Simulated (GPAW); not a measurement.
Some values are withheld and marked by numbers in brackets.

Screening of a field by 1T-PtSSe monolayer. The cell holds 3 atoms: 1 Se, 1 Pt and 1 S. Its edges and angles: a = 3.660 Å, b = 3.660 Å, c = 18.545 Å, α = 90.0°, β = 90.0°, γ = 120.0°. Vacuum lies along c. The calculation used GPAW, PAW setups; slab in vacuum (and 2 further levels or steps) in GPAW 26.7.0, with mode pw, cutoff 400 eV, PBE, k mesh (9, 9), fermi-dirac smearing, smearing width 0.05 eV, nbands 160, dipole on, probe 5.8 Å, vac 8 Å in one of its runs. The work function, upper and lower face (Fermi level placed in the gap by the smearing) is 5.598 and 4.865 eV. The ionisation energy from the upper face (highest filled level on the mesh) is 6.36 eV and the electron affinity from the upper face (lowest empty Kohn-Sham level on the mesh) is 4.87 eV. The dipole along the normal is -0.0469 e Å and the induced dipole per field is [1]. The out-of-plane polarisability per area, α/(ε0 A) is 4.67 Å. It took 9 runs, 17 min in all on 1 thread of Arm Neoverse V2, shared host (the runs of this entry). The levels nearest the Fermi level on the mesh lie 1.48 eV apart, so the slab is gapped there: the smearing puts the Fermi level inside the gap, and from either face the ionisation energy is the work function plus 0.76 eV. Both are Kohn-Sham levels on the mesh, and semilocal gaps are too small, so the affinity tends to come out too large and the ionisation energy too small. The relaxation of atoms and cell ran in a fully periodic cell without the dipole layer, so the atoms of this polar layer felt a small spurious field. The layer's cell and atoms come from the relaxation; spin-orbit coupling and temperature are left out.

**Question.** What are the withheld values?

[1] induced dipole per field (1T-PtSSe monolayer): 0.299 e Å per V/Å. The field induces 0.299 e Å per V/Å, a polarisable thickness α/(ε0 A) of 4.67 Å beside 2.54 Å between the outermost nuclei. A perfect conductor would give the distance between its two image planes; a dielectric of thickness t gives t(1 - 1/ε).

[Hosts, paths, dates, database ids (printed as entryN), source tags and the programs' standing remarks are cut or masked in the printed files.]
